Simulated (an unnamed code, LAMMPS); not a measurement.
# A ladder of settings on liquid mixture of tetramethylsilane and H2O at 300 K (130 atoms), part 2 of 2

Aim: see how far forces, energy, pressure and gap of liquid mixture of tetramethylsilane and H2O at 300 K (130 atoms) move when the settings change, and what each change costs. A setting counts as converged where the r.m.s. difference of forces stays under 1 % of the r.m.s. force.

unnamed code; Kohn-Sham DFT, PBE+D4, PAW (set soft_2), plane waves.

The cell: 20 C, 5 Si, 90 H and 15 O. The network of contacts between molecules at the start is that of the classical potential that made the cell. The density was typed from a rule of thumb and may lie off the real one at this temperature. Sampling is at Γ alone, for a cell whose shortest periodic width is 12 Å.

So far. Step 8 (Functional RPBE+D4): Forces differ from the reference by 38 meV/Å r.m.s., 4.4 % of their size; the pressure by +0.22 GPa and the gap by +0.051 eV. Step 9 (Functional HSE06+D4): Forces differ from the reference by 230 meV/Å r.m.s., 27 % of their size; the pressure by -1.4 GPa and the gap by +1.3 eV. It took 2.8 min and 14 cycles; the reference's time can't be set against it, since the two runs asked for unlike analyses.

**11. What the reference run shows**

The comparisons rest on this run, so its electronic structure is set out here.

Length of the force by element:

| element | coordination | atoms | mean length of the force (eV/Å) | spread | least | most |
| --- | --- | --- | --- | --- | --- | --- |
| C | all | 20 | 2.28 | 0.822 | 0.950 | 4.07 |
| H | all | 90 | 1.03 | 0.632 | 0.101 | 3.64 |
| O | all | 15 | 0.789 | 0.268 | 0.341 | 1.33 |
| Si | all | 5 | 1.92 | 0.463 | 1.20 | 2.40 |

Löwdin charges by element (they lack the spilled electrons, 0.028 e an atom on average):

| element | coordination | atoms | mean charge (e) | spread | least | most |
| --- | --- | --- | --- | --- | --- | --- |
| C | all | 20 | -0.791 | 0.0191 | -0.848 | -0.764 |
| H | all | 90 | 0.263 | 0.0955 | 0.160 | 0.419 |
| O | all | 15 | -0.699 | 0.0196 | -0.720 | -0.659 |
| Si | all | 5 | 1.25 | 0.0137 | 1.24 | 1.28 |

Density of states as counts of states in windows of 1 eV (from the Fermi level), total and the larger projections:

| from (eV) | to (eV) | total | C p | O p | H s |
| --- | --- | --- | --- | --- | --- |
| -10 | -9 | 5.3 | 0.1 | 0.0 | 1.9 |
| -9 | -8 | 0.0 | 0.0 | 0.0 | 0.0 |
| -8 | -7 | 4.5 | 0.0 | 3.1 | 1.3 |
| -7 | -6 | 24.8 | 0.1 | 17.0 | 7.3 |
| -6 | -5 | 2.4 | 1.0 | 0.5 | 0.5 |
| -5 | -4 | 19.7 | 10.1 | 1.6 | 4.7 |
| -4 | -3 | 45.9 | 22.3 | 7.0 | 13.5 |
| -3 | -2 | 45.7 | 18.6 | 11.9 | 13.0 |
| -2 | -1 | 16.9 | 3.3 | 11.1 | 1.3 |
| -1 | 0 | 48.9 | 17.4 | 22.8 | 3.4 |
| 0 | 1 | 1.1 | 0.7 | 0.1 | 0.1 |
| 1 | 4 | 0.0 | 0.0 | 0.0 | 0.0 |
| 4 | 5 | 2.0 | 0.0 | 0.0 | 1.1 |

With fixed occupations the program's Fermi level is the highest filled level; weight inside the gap is the broadening of levels at its edges.

Between -20 and -10 eV lie 65 more states.

The levels nearest the highest filled one (over half full), pooled over k-points and spins:

| level less the highest filled one (eV) | occupation |
| --- | --- |
| -0.330 | 2 |
| -0.269 | 2 |
| -0.251 | 2 |
| -0.222 | 2 |
| -0.163 | 2 |
| 0 | 2 |
| 4.49 | 0 |
| 5.46 | 0 |
| 5.60 | 0 |
| 5.69 | 0 |
| 5.8 | 0 |
| 5.92 | 0 |

Valence density in the ac plane at fractional y = 0.374, with atoms of Si and C and H and O within 0.2 Å of it. It is the smooth field of the valence electrons, not physical close to the nuclei.

Ten steps, logarithmic in the rise over the least value, from '0' (0.0 e/Å³) to '9' (5.5 e/Å³), each cell a mean:
```
542111111112332210002567666532345
753200000024443210002466666544567
764210000024543110001233455445677
665210000012331100000011344224566
443200000000110000000001234434444
121000000000000110000000134544321
000000000000000111000000124444310
000000001111111112110001223344321
000000133443321122210000122233320
000001356666531111100000011111100
000001357777531000000000000000000
000001235676421000000000000000000
000000123676410000011211000000000
000000012454210000134543112222210
000000000121100000257874345666531
000000000000000000247764357899741
000000000000111000124442235799741
000000000001233210001110013466421
000012321112344332100000001122110
000124543223455543210000000000000
000135665444566543210000000000000
000135777544455432100000122210000
000125666543343211000012356421000
211113443322332110001234566531122
```
Columns run along a (11.6 Å), rows up along c (11.6 Å). Atoms in or near the plane, at fractional coordinates: Si at (0.84, 0.84), C at (0.99, 0.90), H at (0.80, 0.04), H at (0.67, 0.96), C at (0.30, 0.55), H at (0.32, 0.46), O at (0.87, 0.33), H at (0.79, 0.36).

Electrostatic potential energy in the ac plane at fractional y = 0.374, with atoms of Si and C and H and O within 0.2 Å of it. With pseudopotentials it is smooth inside the atoms' cores, unlike the true potential.

Ten even steps from '0' (-39 eV) to '9' (4 eV), each cell a mean:
```
899999999999999999999614326899987
169999999998789999999746546778841
038999999996379999999999873003620
468999999998899999999999850000563
888999999999999999999999872002789
999999999999999999999999987667899
999999999999999999999999999889999
999999999999999999999999999989999
999999999989999999999999999999999
999999876325899999999999999999999
999999874001799999999999999999999
999999997314899999999999999999999
999999999614899999999999999999999
999999999846999999998889999999999
999999999999999999984258865766999
999999999999999999985369841100499
999999999999999999999899988400499
999999999999999999999999999977999
999999999999988999999999999999999
999998789999887789999999999999999
999998546887776789999999999999999
999997101786567899999999999999999
999998535887678999999999973699999
999999989998889999999998864799999
```
Columns run along a (11.6 Å; values clipped at the 3rd and 97th percentile), rows up along c (11.6 Å). Atoms in or near the plane, at fractional coordinates: Si at (0.84, 0.84), C at (0.99, 0.90), H at (0.80, 0.04), H at (0.67, 0.96), C at (0.30, 0.55), H at (0.32, 0.46), O at (0.87, 0.33), H at (0.79, 0.36).

Mean Löwdin charges: C -0.79, H +0.26, O -0.70, Si +1.25 e (they miss 1.3 % of the electrons, so they add up to more than the cell's charge). The largest share in the top eV of filled states is O p (46 % of the projected weight), and in the lowest eV of empty states H s (67 % of the projected weight).

**12. Local order**

These statistics describe the geometry on which the runs were made.

Density 0.75 g/cm³, 12.12 Å³ an atom.

Pair distribution functions g(r), in bins of 0.2 Å:

| r (Å) | total | H-H | H-C | H-O | H-Si | C-C | C-O |
| --- | --- | --- | --- | --- | --- | --- | --- |
| 0.90 | 1.48 | 0.00 | 0.00 | 9.30 | 0.00 | 0.00 | 0.00 |
| 1.10 | 4.47 | 0.00 | 17.35 | 4.86 | 0.00 | 0.00 | 0.00 |
| 1.30 | 0.00 | 0.00 | 0.00 | 0.00 | 0.00 | 0.00 | 0.00 |
| 1.50 | 0.03 | 0.00 | 0.00 | 0.19 | 0.00 | 0.00 | 0.00 |
| 1.70 | 1.70 | 2.99 | 0.00 | 0.62 | 0.00 | 0.00 | 0.00 |
| 1.90 | 0.96 | 1.11 | 0.00 | 0.91 | 0.00 | 0.00 | 0.00 |
| 2.10 | 0.25 | 0.31 | 0.00 | 0.64 | 0.00 | 0.00 | 0.00 |
| 2.30 | 0.52 | 0.46 | 0.00 | 0.28 | 4.78 | 0.00 | 0.00 |
| 2.50 | 0.91 | 0.75 | 0.00 | 0.36 | 9.12 | 0.00 | 0.00 |
| 2.70 | 0.64 | 0.82 | 0.38 | 0.57 | 0.20 | 0.00 | 0.00 |
| 2.90 | 1.04 | 0.85 | 1.02 | 0.88 | 0.00 | 7.34 | 0.24 |
| 3.10 | 1.27 | 1.30 | 1.70 | 1.01 | 0.00 | 3.29 | 0.00 |
| 3.30 | 1.15 | 0.97 | 2.15 | 1.19 | 0.00 | 0.00 | 0.38 |
| 3.50 | 0.86 | 0.85 | 1.07 | 1.24 | 0.00 | 0.50 | 0.50 |
| 3.70 | 0.81 | 0.96 | 0.66 | 0.88 | 0.40 | 0.93 | 0.30 |
| 3.90 | 1.17 | 1.10 | 1.90 | 1.03 | 0.55 | 0.20 | 1.10 |
| 4.10 | 1.01 | 1.20 | 0.90 | 1.08 | 0.17 | 1.12 | 0.49 |
| 4.30 | 1.06 | 1.29 | 0.75 | 0.98 | 1.14 | 1.17 | 0.68 |
| 4.50 | 1.01 | 1.07 | 0.84 | 1.18 | 0.97 | 0.47 | 1.14 |
| 4.70 | 0.98 | 0.92 | 1.09 | 0.78 | 1.20 | 0.98 | 1.13 |
| 4.90 | 0.93 | 0.99 | 0.71 | 0.85 | 1.17 | 1.31 | 0.95 |
| 5.10 | 0.91 | 0.89 | 0.90 | 0.83 | 1.29 | 0.60 | 0.97 |
| 5.30 | 0.96 | 0.97 | 0.89 | 0.89 | 1.15 | 0.78 | 0.67 |
| 5.50 | 1.04 | 0.90 | 1.11 | 1.22 | 1.24 | 0.92 | 0.97 |
| 5.70 | 0.90 | 0.87 | 0.76 | 1.06 | 1.11 | 1.36 | 0.77 |

Bonds by pair of elements; cutoffs follow the first minimum of g(r), held within bounds set by covalent radii, and pairs that aren't listed don't count as bonded:

| pair A-B | cutoff (Å) | bonds | mean length (Å) | spread (Å) | shortest (Å) | B about A | A about B |
| --- | --- | --- | --- | --- | --- | --- | --- |
| H-C | 1.34 | 60 | 1.10 | 0.033 | 1.01 | 0.667 | 3 |
| H-O | 1.21 | 30 | 1 | 0 | 1 | 0.333 | 2 |
| C-Si | 2.27 | 20 | 1.82 | 0.044 | 1.75 | 1 | 4 |

How many atoms have how many bonded neighbours:

| element | mean | 1 | 2 | 4 |
| --- | --- | --- | --- | --- |
| C | 4 | 0 | 0 | 20 |
| H | 1 | 90 | 0 | 0 |
| O | 2 | 0 | 15 | 0 |
| Si | 4 | 0 | 0 | 5 |

Hydrogen bonds between water molecules (O–O under 3.5 Å, H–O···O angle under 30°):

| hydrogen bonds to other water | molecules |
| --- | --- |
| 0 | 0 |
| 1 | 1 |
| 2 | 5 |
| 3 | 7 |
| 4 | 2 |

By these cutoffs all C atoms have 4, all H atoms have 1, all O atoms have 2 and all Si atoms have 4 bonded neighbours. The 15 water molecules hold 2.67 hydrogen bonds each to other water on average, with a mean O–O distance of 2.90 Å.

A closer look about C73, which bears the longest force: 13 atoms, nearest first, numbered in the order of the input, with positions taken from that point.

| atom | x | y | z | distance (Å) | bonds | Löwdin charge (e) | Fx | Fy | Fz (eV/Å) |
| --- | --- | --- | --- | --- | --- | --- | --- | --- | --- |
| C73 | 0.00 | 0.00 | 0.00 | 0.00 | 4 | -0.80 | 1.43 | -3.42 | 1.68 |
| H84 | 0.58 | 0.85 | -0.14 | 1.04 | 1 | 0.22 | 1.12 | 1.89 | 0.65 |
| H85 | 0.65 | -0.81 | -0.47 | 1.14 | 1 | 0.18 | -0.85 | 0.56 | 0.09 |
| H83 | -0.13 | -0.43 | 1.08 | 1.16 | 1 | 0.18 | 0.61 | 1.21 | -1.31 |
| Si70 | -1.64 | 0.12 | -0.69 | 1.78 | 4 | 1.26 | -1.19 | 0.04 | -0.19 |
| H77 | -1.21 | -2.21 | -1.14 | 2.77 | 1 | 0.21 | -0.38 | -0.04 | 0.37 |
| H45 | -0.16 | 2.01 | 2.00 | 2.84 | 1 | 0.17 | 0.81 | 0.26 | 0.85 |
| C71 | -2.00 | -1.49 | -1.42 | 2.87 | 4 | -0.81 | 1.30 | -1.50 | -1.77 |
| C72 | -2.83 | 0.47 | 0.67 | 2.95 | 4 | -0.80 | -1.74 | 0.19 | 0.13 |
| C69 | -1.67 | 1.36 | -2.03 | 2.96 | 4 | -0.78 | -0.65 | 1.54 | 0.04 |
| H75 | -0.74 | 1.24 | -2.59 | 2.96 | 1 | 0.19 | -0.12 | 0.14 | -0.38 |
| H80 | -2.59 | 1.35 | 1.24 | 3.17 | 1 | 0.20 | 0.33 | 0.92 | 0.24 |
| H81 | -2.86 | -0.29 | 1.44 | 3.22 | 1 | 0.20 | 0.25 | -0.92 | 0.39 |

The column of bonds counts only the pairs H-C within 1.34 Å, H-O within 1.21 Å, C-Si within 2.27 Å; other neighbours, such as metal atoms beside each other in a compound, aren't counted, and periodic images can show an atom twice.

**13. Outcome**

- free energy per atom: -139.7054 eV/atom
- pressure: 1.091 GPa
- r.m.s. force component: 0.8454 eV/Å
- gap (highest filled to lowest empty level): 4.494 eV
- wall time of the 7 DFT runs: 4.8 min

No finished run tests a higher cutoff or a denser k-mesh on its own, so convergence there is open. Of the numerical variants, cutoff 250 eV (14 %) lies over 1 %. Among the changes of functional, dispersion, potentials or spin set against this reference that can be judged, functional HSE06+D4 moves the forces most, by 230 meV/Å r.m.s. (27 %). Left aside here: spin polarised (0.016 meV/Å). The gap changes by +1.31 eV with HSE06 (besides, the parameters of the dispersion term change with the functional).

Between filled and empty levels lie 4.49 eV (at Γ alone); a semilocal functional tends to put such gaps too low. In a disordered cell it changes from sample to sample and from frame to frame. Counting bonds as in the table, all C atoms have 4, all H atoms have 1, all O atoms have 2 and all Si atoms have 4 bonded neighbours. The 15 water molecules hold 2.67 hydrogen bonds each to other water on average, with a mean O–O distance of 2.90 Å.

**Limits.** In the spin-polarised runs the search for a state of lower energy was switched off. The force components of 0.85 eV/Å r.m.s. reflect the temperature of the frame as well as the gap between the generating potential and DFT, above all in bond lengths inside molecules. The pressure of a single frame lacks the kinetic term.

Wall times in the study that this comes from, which may hold more runs than are used here (SiH18C4O3, 130 atoms), on shared hosts:

| program | run | level | k-mesh | cutoff | hardware | wall time |
| --- | --- | --- | --- | --- | --- | --- |
| unnamed code | SCF and DOS | PBE+D4 | 1×1×1 | 420 eV | 4 threads of Arm Neoverse V2 | 16 s |
| unnamed code | SCF and DOS (altered settings) | PBE+D4 | 1×1×1 | 250 eV | 4 threads of Arm Neoverse V2 | 9.6 s |
| unnamed code | SCF and DOS | PBE+D4 | 1×1×1 | 930 eV | 4 threads of Arm Neoverse V2 | 50 s |
| unnamed code | SCF and DOS | PBE+D4, spin-polarised | 1×1×1 | 420 eV | 4 threads of Arm Neoverse V2 | 17 s |
| unnamed code | SCF and DOS | PBE+D3(BJ) | 1×1×1 | 420 eV | 4 threads of Arm Neoverse V2 | 15 s |
| unnamed code | SCF and DOS | RPBE+D4 | 1×1×1 | 420 eV | 4 threads of Arm Neoverse V2 | 15 s |
| unnamed code | SCF and DOS | HSE06+D4 | 1×1×1 | 420 eV | 4 threads of Arm Neoverse V2 | 2.8 min |

[Logs are printed without paths, hosts, clocks, repeated set-up lines and the standing remarks that a program may print on its own settings, such as how far it seeks lower states.]

[Hosts, paths, dates, database ids (printed as entryN), source tags and the programs' standing remarks are cut or masked in the printed files.]
